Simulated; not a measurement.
# Scatterers in a linear C chain, part 3 of 5

Wanted: T(E), conductance and thermopower of the chain with each of a few defects.

DFT LDA, plane waves, PAW; relaxation of a chain's period (the session's first sound run).

So far, conductance of the junction (G₀): step 4 (transmission between the leads, 16 atoms, spin none, defect …) 0.984. Also conductance of the lead as this run defines it (G₀): step 3 (the wire at its relaxed period) 2.00.

### 6. Relaxing the junction, 16 atoms, spin collinear, defect one C replaced by Ni

This step: DFT LDA, plane waves, PAW; relaxation of a junction in a chain, ends held.

System of this step: linear C chain, one C replaced by Ni. The cell holds 16 atoms: 15 C and 1 Ni. Cell: a = 7.500 Å, b = 7.500 Å, c = 21.271 Å, α = 90.0°, β = 90.0°, γ = 90.0°. Regions: held atoms, 7 atoms (7 C); free atoms, 9 atoms (8 C and 1 Ni). Vacuum lies along a and b. The structure's axis is c.

9 atoms at the defect are free to relax, while 7 stay where the perfect chain has them, so that the ends still repeat as a lead.

Input file input.yaml:

```yaml
crystal:
  lattice:
    - [7.5, 0.0, 0.0]
    - [0.0, 7.5, 0.0]
    - [0.0, 0.0, 21.2707574276]
  atoms:
    - { symbol: C, position: [0.5, 0.5, 0.0] }
    - { symbol: C, position: [0.5, 0.5, 0.059961303] }
    - { symbol: C, position: [0.5, 0.5, 0.119922607] }
    - { symbol: C, position: [0.5, 0.5, 0.17988391] }
    - { symbol: C, position: [0.5, 0.5, 0.239845214] }
    - { symbol: C, position: [0.5, 0.5, 0.299806517] }
    - { symbol: C, position: [0.5, 0.5, 0.35976782] }
    - { symbol: C, position: [0.5, 0.5, 0.419729124] }
    - { symbol: Ni, position: [0.5, 0.5, 0.5], spin: 1.0 }
    - { symbol: C, position: [0.5, 0.5, 0.580270876] }
    - { symbol: C, position: [0.5, 0.5, 0.64023218] }
    - { symbol: C, position: [0.5, 0.5, 0.700193483] }
    - { symbol: C, position: [0.5, 0.5, 0.760154786] }
    - { symbol: C, position: [0.5, 0.5, 0.82011609] }
    - { symbol: C, position: [0.5, 0.5, 0.880077393] }
    - { symbol: C, position: [0.5, 0.5, 0.940038697] }
magnetization:
  spin_polarized: true
kpoints:
  mp_grid: { grid: [1, 1, 3] }
scf:
  occupations: { method: fermi_dirac, width: 0.05 }
hamiltonian:
  xc: lda
relax:
  constraints: [{ sites: [0, 1, 2, 3, 13, 14, 15] }]
  f_tol: 0.03
  max_steps: 40
```

The run is started by

```
$ dft run input.yaml --threads 4 --pin off --max-ram 8192MiB --backend cpu --events-out ev --progress --plain --runs-dir out
```

Numbers of over 12 decimals in the logs are rounded to 6 here.

What it wrote:

```text
[...]
Crystal: 16 atoms, lattice volume = 1196.480 Å³
Basis set: ecut = 420 eV, 23447 PW (Γ)
Bands: 56, of which v1, the nominal top of the filled ones, is band 39 counted from 1 (38 counted from 0)
Symmetry: 16 space group operations
[...]
k-points: 2 of 3
[...]
Starting moments: Σ|m| = 1 μB on 1 of 16 sites
[...]
SCF iter   1: F=—  HF=-9409.381175 eV  |F-HF|=—  |Δ(HF+E_count)|=         —  Δρ=3.14e-2 (↑2.72e-2 ↓3.14e-2)  dr2=4.07e1  dr2_m=4.83e-1  M=1.791 μB ∫|m|=1.810 μB  β_m=0.30  ethr=3.10e-3  ⟨swp⟩=6.8  Hψ=1076  notcnv=0  defer=5
[...]
spin=Collinear: LDOS preconditioning applied to the charge; magnetization (m = ρ↑ − ρ↓) channel mixes plain (no charge-response kernel on spin).
SCF iter   2: F=—  HF=-9402.022991 eV  |F-HF|=—  |Δ(HF+E_count)|=    7.36e0  Δρ=1.91e-2 (↑1.78e-2 ↓1.91e-2)  dr2=1.86e1  dr2_m=6.92e-2  M=1.723 μB ∫|m|=1.737 μB  β_m=0.57  ethr=3.10e-3  ⟨swp⟩=2.0  Hψ=428  notcnv=0  defer=40
[...]
SCF iter  16: F=-9396.081080 eV  HF=-9396.081080 eV  |F-HF|=2.73e-10  |Δ(HF+E_count)|=   9.59e-9  Δρ=3.40e-7 (↑1.49e-7 ↓3.40e-7)  dr2=7.25e-10  dr2_m=4.98e-10  M=0.183 μB ∫|m|=0.387 μB  ethr=2.69e-11  ⟨swp⟩=1.0  Hψ=468  notcnv=0
SCF 1 converged in 16 iterations: F = -9396.081080 eV  dr2 = 7.25e-10
[...]
relax step   1: F+E_penalty+E_count = -9396.08107984 eV  Δ(F+E_penalty+E_count) = +0.000e0 eV  max|allowed force component| = 1.212e0 eV/Å  Δτ_max = 0.0000 Å  (16 SCF iters, dr2 threshold 2.25e-5 eV, accepted)
[...]
Starting moments: Σ|m| = 1 μB on 1 of 16 sites; this step starts from the density that it was given
[...]
SCF iter   1: F=—  HF=-9396.113391 eV  |F-HF|=—  |Δ(HF+E_count)|=         —  Δρ=7.47e-4 (↑7.47e-4 ↓5.68e-4)  dr2=1.54e-2  dr2_m=5.48e-4  M=0.198 μB ∫|m|=0.406 μB  β_m=0.65  ethr=1.98e-5  ⟨swp⟩=2.0  Hψ=664  notcnv=0  defer=34
[...]
spin=Collinear: Resta preconditioning applied to the charge; magnetization (m = ρ↑ − ρ↓) channel mixes plain (no charge-response kernel on spin).
SCF iter   2: F=—  HF=-9396.117551 eV  |F-HF|=—  |Δ(HF+E_count)|=   4.16e-3  Δρ=9.39e-4 (↑5.73e-4 ↓9.39e-4)  dr2=9.99e-2  dr2_m=7.48e-4  M=0.217 μB ∫|m|=0.422 μB  β_m=0.23  ethr=1.98e-5  ⟨swp⟩=2.0  Hψ=404  notcnv=0  defer=34  recentre
[...]
SCF iter  14: F=-9396.109566 eV  HF=-9396.109568 eV  |F-HF|=2.01e-6  |Δ(HF+E_count)|=   1.16e-6  Δρ=1.15e-5 (↑2.30e-6 ↓1.15e-5)  dr2=2.15e-6  dr2_m=2.89e-7  M=0.205 μB ∫|m|=0.434 μB  ethr=2.18e-9  ⟨swp⟩=1.0  Hψ=468  notcnv=0
SCF 2 converged in 14 iterations: F = -9396.109566 eV  dr2 = 2.15e-6
relax step   2: F+E_penalty+E_count = -9396.10956618 eV  Δ(F+E_penalty+E_count) = -2.849e-2 eV  max|allowed force component| = 6.204e-1 eV/Å  Δτ_max = 0.0114 Å  (14 SCF iters, dr2 threshold 9.18e-5 eV, accepted)
SCF iter   1: F=—  HF=-9396.120142 eV  |F-HF|=—  |Δ(HF+E_count)|=         —  Δρ=6.90e-4 (↑6.90e-4 ↓4.85e-4)  dr2=1.41e-2  dr2_m=6.19e-4  M=0.221 μB ∫|m|=0.453 μB  β_m=0.65  ethr=1.15e-4  ⟨swp⟩=4.5  Hψ=505  notcnv=0  defer=34
[...]
SCF iter  19: F=-9396.116901 eV  HF=-9396.116902 eV  |F-HF|=6.14e-7  |Δ(HF+E_count)|=   2.07e-8  Δρ=6.46e-6 (↑6.43e-7 ↓6.46e-6)  dr2=6.58e-7  dr2_m=1.04e-7  M=0.228 μB ∫|m|=0.481 μB  ethr=3.30e-10  ⟨swp⟩=1.0  Hψ=464  notcnv=0
SCF 3 converged in 19 iterations: F = -9396.116901 eV  dr2 = 6.58e-7
relax step   3: F+E_penalty+E_count = -9396.11690102 eV  Δ(F+E_penalty+E_count) = -7.335e-3 eV  max|allowed force component| = 6.235e-2 eV/Å  Δτ_max = 0.0110 Å  (19 SCF iters, dr2 threshold 2.41e-5 eV, accepted)
SCF iter   1: F=—  HF=-9396.117327 eV  |F-HF|=—  |Δ(HF+E_count)|=         —  Δρ=5.31e-5 (↑5.31e-5 ↓4.77e-5)  dr2=2.10e-4  dr2_m=2.44e-6  M=0.227 μB ∫|m|=0.480 μB  β_m=0.65  ethr=1.28e-6  ⟨swp⟩=4.0  Hψ=406  notcnv=0  defer=34
[...]
SCF iter  15: F=-9396.116977 eV  HF=-9396.116977 eV  |F-HF|=1.08e-9  |Δ(HF+E_count)|=  1.84e-10  Δρ=2.47e-7 (↑6.98e-8 ↓2.47e-7)  dr2=1.14e-9  dr2_m=9.70e-11  M=0.226 μB ∫|m|=0.479 μB  ethr=1.51e-11  ⟨swp⟩=1.2  Hψ=465  notcnv=0
SCF 4 converged in 15 iterations: F = -9396.116977 eV  dr2 = 1.14e-9
relax step   4: F+E_penalty+E_count = -9396.11697728 eV  Δ(F+E_penalty+E_count) = -7.626e-5 eV  max|allowed force component| = 2.750e-3 eV/Å  Δτ_max = 0.0007 Å  (15 SCF iters, accepted)
SCF converged after 15 iterations
Magnetization: 0.2265 μB (39.1132 up, 38.8868 down)
Absolute magnetization: 0.4787 μB (∫|ρ↑−ρ↓|, with the PAW one-centre terms)
[...]
Per-site moments (μB) at R_I (Å): [(0.00252003, 0.526112), (-0.00443159, 0.526112), (0.00263963, 0.526112), (-0.00471748, 0.525139), (0.00293123, 0.519981), (-0.00514042, 0.519981), (0.00390049, 0.521217), (-0.00670608, 0.521217), (0.257214, 0.713427), (-0.00670608, 0.521217), (0.00390049, 0.521217), (-0.00514042, 0.519981), (0.00293123, 0.519981), (-0.00471748, 0.525139), (0.00263963, 0.526112), (-0.00443159, 0.526112)]
Free energy (F): -9396.116977 eV
[...]
Internal energy: -9396.044547 eV  (E = F + TS)
E sigma→0 (E₀):  -9396.080762 eV
Entropy (-TS):   -0.072430 eV (-4.527 meV/atom)
Fermi energy:    -4.058619 eV
[...]
--- Forces (eV/Å), atoms counted from 1 ---
  atom   1  C      0.00000000    -0.00000000     0.00000000
  atom   2  C     -0.00000000     0.00000000    -0.14822680
  atom   3  C      0.00000000     0.00000000     0.33398159
  atom   4  C      0.00000000     0.00000000    -0.77127748
  atom   5  C     -0.00000000     0.00000000     0.00055426
  atom   6  C      0.00000000     0.00000000    -0.00106670
  atom   7  C      0.00000000     0.00000000     0.00274989
  atom   8  C     -0.00000000     0.00000000    -0.00117474
  atom   9  Ni    -0.00000000    -0.00000000     0.00000000
  atom  10  C      0.00000000     0.00000000     0.00117474
  atom  11  C     -0.00000000     0.00000000    -0.00274989
  atom  12  C     -0.00000000     0.00000000     0.00106670
  atom  13  C      0.00000000     0.00000000    -0.00055426
  atom  14  C     -0.00000000     0.00000000     0.77127748
  atom  15  C     -0.00000000     0.00000000    -0.33398159
  atom  16  C      0.00000000     0.00000000     0.14822680
  max |Σ_I F_I| component: 2.78e-17 eV/Å
--- Relaxed structure (4 steps of the walk, 4 accepted, 0 SCFs on fresh bases) ---
  F+E_penalty+E_count = -9396.11697728 eV   max|allowed force component| = 2.750e-3 eV/Å
  atoms:
    - { symbol: C, position: [0.5, 0.5, 0.0] }
    - { symbol: C, position: [0.5, 0.5, 0.059961] }
    - { symbol: C, position: [0.5, 0.5, 0.119923] }
    - { symbol: C, position: [0.5, 0.5, 0.179884] }
    - { symbol: C, position: [0.5, 0.5, 0.239734] }
    - { symbol: C, position: [0.5, 0.5, 0.298997] }
    - { symbol: C, position: [0.5, 0.5, 0.359287] }
    - { symbol: C, position: [0.5, 0.5, 0.418690] }
    - { symbol: Ni, position: [0.5, 0.5, 0.500000] }
    - { symbol: C, position: [0.5, 0.5, 0.581310] }
    - { symbol: C, position: [0.5, 0.5, 0.640713] }
    - { symbol: C, position: [0.5, 0.5, 0.701003] }
    - { symbol: C, position: [0.5, 0.5, 0.760266] }
    - { symbol: C, position: [0.5, 0.5, 0.820116] }
    - { symbol: C, position: [0.5, 0.5, 0.880077] }
    - { symbol: C, position: [0.5, 0.5, 0.940039] }
```

The job ended after 38 s (4 threads of Arm Neoverse V1, shared host; peak memory 1.7 GiB; 2.4 min of CPU time).

The steps of the relaxation:

```csv
step,energy less that of the first step (eV),largest force component (eV/Å)
1,0.0000,1.2120
2,-0.0285,0.6204
3,-0.0358,0.0623
4,-0.0359,0.0027
```

The run keeps the 16 symmetry operations that it works with, so distortions that break them were not tested.

The atoms that moved most (Å):

```csv
atom,dx,dy,dz,length
C10,0.000,0.000,0.022,0.022
C8,0.000,0.000,-0.022,0.022
C12,0.000,0.000,0.017,0.017
C6,0.000,0.000,-0.017,0.017
C11,0.000,0.000,0.010,0.010
C7,0.000,0.000,-0.010,0.010
```

This step gave:

| Quantity | Value |
| --- | --- |
| energy at zero smearing | -9396.0808 eV |
| total moment | 0.2265 μB |
| absolute moment | 0.4787 μB |

Site moment by atom:

```csv
atom,site moment (μB)
C1,0.003
C2,-0.004
C3,0.003
C4,-0.005
C5,0.003
C6,-0.005
C7,0.004
C8,-0.007
Ni9,0.257
C10,-0.007
C11,0.004
C12,-0.005
C13,0.003
C14,-0.005
C15,0.003
C16,-0.004
```

The largest force component on a free atom ends at 0.003 eV/Å, under the limit of 0.03. Ni ends nearest to C at 1.73 Å and C at 1.73 Å; its sphere holds +0.26 μB.

### 7. Transmission between the leads, 16 atoms, spin collinear, defect one C replaced by Ni

This step: DFT LDA, plane waves, PAW; transmission of a junction in a chain.

The transmission is computed for this geometry, now with spin, unlike the transmission run before, since moments are present or seeded here.

Input file input.yaml:

```yaml
crystal:
  lattice:
    - [7.5, 0.0, 0.0]
    - [0.0, 7.5, 0.0]
    - [0.0, 0.0, 21.2707574276]
  atoms:
    - { symbol: C, position: [0.5, 0.5, 0.0] }
    - { symbol: C, position: [0.5, 0.5, 0.059961303] }
    - { symbol: C, position: [0.5, 0.5, 0.119922607] }
    - { symbol: C, position: [0.5, 0.5, 0.17988391] }
    - { symbol: C, position: [0.5, 0.5, 0.2397343873] }
    - { symbol: C, position: [0.5, 0.5, 0.2989969172] }
    - { symbol: C, position: [0.5, 0.5, 0.3592867056] }
    - { symbol: C, position: [0.5, 0.5, 0.4186901989] }
    - { symbol: Ni, position: [0.5, 0.5, 0.5], spin: 0.38 }
    - { symbol: C, position: [0.5, 0.5, 0.5813098011] }
    - { symbol: C, position: [0.5, 0.5, 0.6407132944] }
    - { symbol: C, position: [0.5, 0.5, 0.7010030828] }
    - { symbol: C, position: [0.5, 0.5, 0.7602656127] }
    - { symbol: C, position: [0.5, 0.5, 0.82011609] }
    - { symbol: C, position: [0.5, 0.5, 0.880077393] }
    - { symbol: C, position: [0.5, 0.5, 0.940038697] }
magnetization:
  spin_polarized: true
kpoints:
  mp_grid: { grid: [1, 1, 6] }
scf:
  occupations: { method: fermi_dirac, width: 0.05 }
hamiltonian:
  xc: lda
output:
  transmission:
    e_range: [-2, 2]
    de: 0.035
    kmesh: [1, 1]
    reduced_basis: true
    leads: [[15, 0]]
  dos: { projected: true, e_range: [-4, 3] }
  write_potential: true
  write_density: true
  volumetric_format: npy
```

What it wrote:

```text
[...]
Crystal: 16 atoms, lattice volume = 1196.480 Å³
Basis set: ecut = 420 eV, 23447 PW (Γ)
Bands: 56, of which v1, the nominal top of the filled ones, is band 39 counted from 1 (38 counted from 0)
Symmetry: 16 space group operations
[...]
k-points: 4 of 6
[...]
Starting moments: Σ|m| = 0.38 μB on 1 of 16 sites
[...]
SCF iter   1: F=—  HF=-9410.167235 eV  |F-HF|=—  |Δ(HF+E_count)|=         —  Δρ=3.91e-2 (↑2.84e-2 ↓3.91e-2)  dr2=4.27e1  dr2_m=3.69e0  M=1.940 μB ∫|m|=2.012 μB  β_m=0.30  ethr=3.10e-3  ⟨swp⟩=6.8  Hψ=2162  notcnv=0  defer=11
[...]
SCF iter  17: F=-9396.113729 eV  HF=-9396.113729 eV  |F-HF|=4.17e-10  |Δ(HF+E_count)|=   1.84e-9  Δρ=1.48e-7 (↑9.18e-8 ↓1.48e-7)  dr2=7.00e-10  dr2_m=2.18e-11  M=0.226 μB ∫|m|=0.650 μB  ethr=5.76e-12  ⟨swp⟩=1.8  Hψ=1224  notcnv=0
SCF 1 converged in 17 iterations: F = -9396.113729 eV  dr2 = 7.00e-10
[...]
transmission: 54 of 324 steps passed
transmission: 81 of 324 steps passed
[...]
transmission: 324 of 324 steps passed
[...]
SCF converged after 17 iterations
Magnetization: 0.2260 μB (39.1130 up, 38.8870 down)
Absolute magnetization: 0.6505 μB (∫|ρ↑−ρ↓|, with the PAW one-centre terms)
[...]
Per-site moments (μB) at R_I (Å): [(0.00302553, 0.526112), (-0.00797115, 0.526112), (0.00312857, 0.526112), (-0.00826868, 0.525139), (0.00335376, 0.519981), (-0.00857428, 0.519981), (0.00437086, 0.521217), (-0.010297, 0.521217), (0.322325, 0.713427), (-0.010297, 0.521217), (0.00437086, 0.521217), (-0.00857428, 0.519981), (0.00335376, 0.519981), (-0.00826868, 0.525139), (0.00312857, 0.526112), (-0.00797115, 0.526112)]
Free energy (F): -9396.113729 eV
[...]
Internal energy: -9396.040320 eV  (E = F + TS)
E sigma→0 (E₀):  -9396.077025 eV
Entropy (-TS):   -0.073409 eV (-4.588 meV/atom)
Fermi energy:    -4.151255 eV
[...]
--- Band table (eV; the first three rows and the last of 8) ---
  k-point 0 ↑: bands = [... 35 lower, -5.2720, -4.6413, -4.6362, -4.5066, -3.5214, -3.5214, -2.7216, -2.7216, ... 13 higher]
  k-point 1 ↑: bands = [... 35 lower, -5.0327, -4.6413, -4.6362, -4.5066, -3.6637, -3.6637, -2.5794, -2.5794, ... 13 higher]
  k-point 2 ↑: bands = [... 35 lower, -4.7379, -4.6413, -4.6362, -4.5066, -3.9342, -3.9342, -2.3209, -2.3209, ... 13 higher]
  k-point 3 ↓: bands = [... 35 lower, -4.4491, -4.2933, -4.2553, -4.2520, -4.1496, -4.1496, -2.1632, -2.1632, ... 13 higher]
--- Transmission ---
  basis      : 497 plane waves across, 27 finite elements along
  points     : 1, standing for a mesh of 1 x 1
[...]
filled         : 82.8 meV over the level at which it is neutral
    channels       : 2.000000e0 up, 2.000000e0 down
[...]
junction   : crystal 0 to crystal 0, 0.11 to 20.10 Å
    transmission   : 1.164768e0 up, 1.509485e0 down
    error estimate : 1.661679e-4 up, 1.999741e-4 down from the reduction of the transverse basis, at the most 2.440165e-4 at -1.755000 eV
    conductance    : 1.8366e14 S/m² at 300 K (1.8360e14 on every other energy)
[...]
resistance     : 1.6404e-3 Ω µm² beyond half of each lead's own
```

The job ended after 46 s (4 threads; peak memory 2.1 GiB; 2.8 min of CPU time).

This step gave:

- energy at zero smearing: -9396.0770 eV
- total moment: 0.2260 μB
- absolute moment: 0.6505 μB
- transmission at the energy nearest the Fermi level, spin up: 1.165
- transmission at the energy nearest the Fermi level, spin down: 1.509
- channels at the energy nearest the Fermi level, spin up: 2
- channels at the energy nearest the Fermi level, spin down: 2
- step of the lead's Hamiltonian: 33.5 meV
- conductance of the junction: 1.333 G₀

The transmission by energy, zero at the Fermi level:

```csv
energy (eV),spin up,spin down
-2.000,1.73,1.25
-1.790,1.94,1.59
-1.615,2.00,1.81
-1.405,1.96,1.96
-1.195,1.86,2
-0.985,1.75,1.98
-0.810,1.65,1.94
-0.600,1.53,1.87
-0.390,1.41,1.77
-0.215,1.30,1.67
-0.005,1.16,1.51
0.205,1.04,1.33
0.415,0.920,1.16
0.590,0.837,1.03
0.800,0.756,0.896
1.010,0.695,0.798
1.185,0.658,0.739
1.395,0.630,0.691
1.605,0.616,0.665
1.815,0.613,0.657
```

The open channels of the lead by energy, zero at the Fermi level:

```csv
energy (eV),spin up,spin down
-2.00,2,2
-1.90,2,2
-1.79,2,2
-1.69,2,2
-1.58,2,2
-1.48,2,2
-1.37,2,2
-1.23,2,2
-1.12,2,2
-1.02,2,2
-0.92,2,2
-0.81,2,2
-0.70,2,2
-0.60,2,2
-0.49,2,2
-0.39,2,2
-0.28,2,2
-0.18,2,2
-0.07,2,2
-0.01,2,2
0.07,2,2
0.17,2,2
0.28,2,2
0.38,2,2
0.48,2,2
0.59,2,2
0.69,2,2
0.80,2,2
0.91,2,2
1.01,2,2
1.11,2,2
1.22,2,2
1.36,2,2
1.47,2,2
1.57,2,2
1.68,2,2
1.78,2,2
1.89,2,2
1.99,2,2
```

Projected DOS an atom over height of the atomic layer and energy from the Fermi level. Layers: C C C C C C C C Ni C C C C C C C (hydrogen named only where alone); broadened by a Gaussian of 0.15 eV, since few k-points sample the long cell.

Values in states/eV, 22 rows by 16 columns, each cell a mean:
```
0.35 0.03 0.28 0.14 0.14 0.25 0.04 0.36 0.06 0.36 0.04 0.25 0.14 0.14 0.28 0.03
0.04 0.00 0.03 0.02 0.02 0.03 0.01 0.04 0.01 0.04 0.01 0.03 0.02 0.02 0.03 0.00
0.00 0.08 0.01 0.07 0.02 0.06 0.03 0.06 0.13 0.06 0.03 0.06 0.02 0.07 0.01 0.08
0.03 0.39 0.05 0.37 0.09 0.32 0.16 0.34 0.62 0.34 0.16 0.32 0.09 0.37 0.05 0.39
0.07 0.52 0.08 0.51 0.11 0.46 0.17 0.52 0.78 0.52 0.17 0.46 0.11 0.51 0.08 0.52
0.05 0.44 0.05 0.44 0.06 0.42 0.09 0.53 3.36 0.53 0.09 0.42 0.06 0.44 0.05 0.44
0.06 0.14 0.06 0.14 0.06 0.14 0.07 0.32 8.17 0.32 0.07 0.14 0.06 0.14 0.06 0.14
0.26 0.06 0.26 0.07 0.25 0.08 0.26 0.30 8.61 0.30 0.26 0.08 0.25 0.07 0.26 0.06
0.35 0.12 0.34 0.14 0.32 0.17 0.32 0.32 5.07 0.32 0.32 0.17 0.32 0.14 0.34 0.12
0.33 0.13 0.32 0.16 0.28 0.21 0.24 0.36 1.12 0.36 0.24 0.21 0.28 0.16 0.32 0.13
0.25 0.15 0.24 0.17 0.21 0.20 0.20 0.31 0.82 0.31 0.20 0.20 0.21 0.17 0.24 0.15
0.20 0.22 0.20 0.22 0.19 0.22 0.22 0.26 1.37 0.26 0.22 0.22 0.19 0.22 0.20 0.22
0.29 0.19 0.26 0.25 0.19 0.30 0.19 0.33 1.73 0.33 0.19 0.30 0.19 0.25 0.26 0.19
0.23 0.13 0.20 0.18 0.14 0.24 0.12 0.26 1.37 0.26 0.12 0.24 0.14 0.18 0.20 0.13
0.07 0.34 0.21 0.14 0.36 0.10 0.28 0.44 0.65 0.44 0.28 0.10 0.36 0.14 0.21 0.34
0.06 0.60 0.34 0.17 0.64 0.14 0.42 0.78 1.26 0.78 0.42 0.14 0.64 0.17 0.34 0.60
0.03 0.29 0.18 0.08 0.32 0.09 0.18 0.41 0.88 0.41 0.18 0.09 0.32 0.08 0.18 0.29
0.27 0.10 0.08 0.28 0.12 0.06 0.30 0.33 0.20 0.33 0.30 0.06 0.12 0.28 0.08 0.10
0.94 0.27 0.21 0.97 0.32 0.18 1.03 2.05 0.56 2.05 1.03 0.18 0.32 0.97 0.21 0.27
0.44 0.13 0.10 0.45 0.16 0.10 0.53 2.36 0.37 2.36 0.53 0.10 0.16 0.45 0.10 0.13
0.03 0.18 0.30 0.13 0.03 0.24 0.32 0.49 0.07 0.49 0.32 0.24 0.03 0.13 0.30 0.18
0.00 0.85 1.47 0.51 0.08 1.13 1.40 0.62 0.22 0.62 1.40 1.13 0.08 0.51 1.47 0.85
```
Columns: height of the atomic layer (Å) from 0 to 20.0 (not evenly spaced); rows upwards: energy from the Fermi level (eV) from -3.98 to 1.47.

The conductance is 1.33 G₀, with 2 spin-up and 2 spin-down channels open in the lead. The lead's Hamiltonian steps by 33.5 meV, which the program calls too much for a lead.

[end of part 3 of 5]

[Logs are printed without paths, hosts, clocks, repeated set-up lines and the standing remarks that a program may print on its own settings, such as how far it seeks lower states.]

[Hosts, paths, dates, database ids (printed as entryN), source tags and the programs' standing remarks are cut or masked in the printed files.]
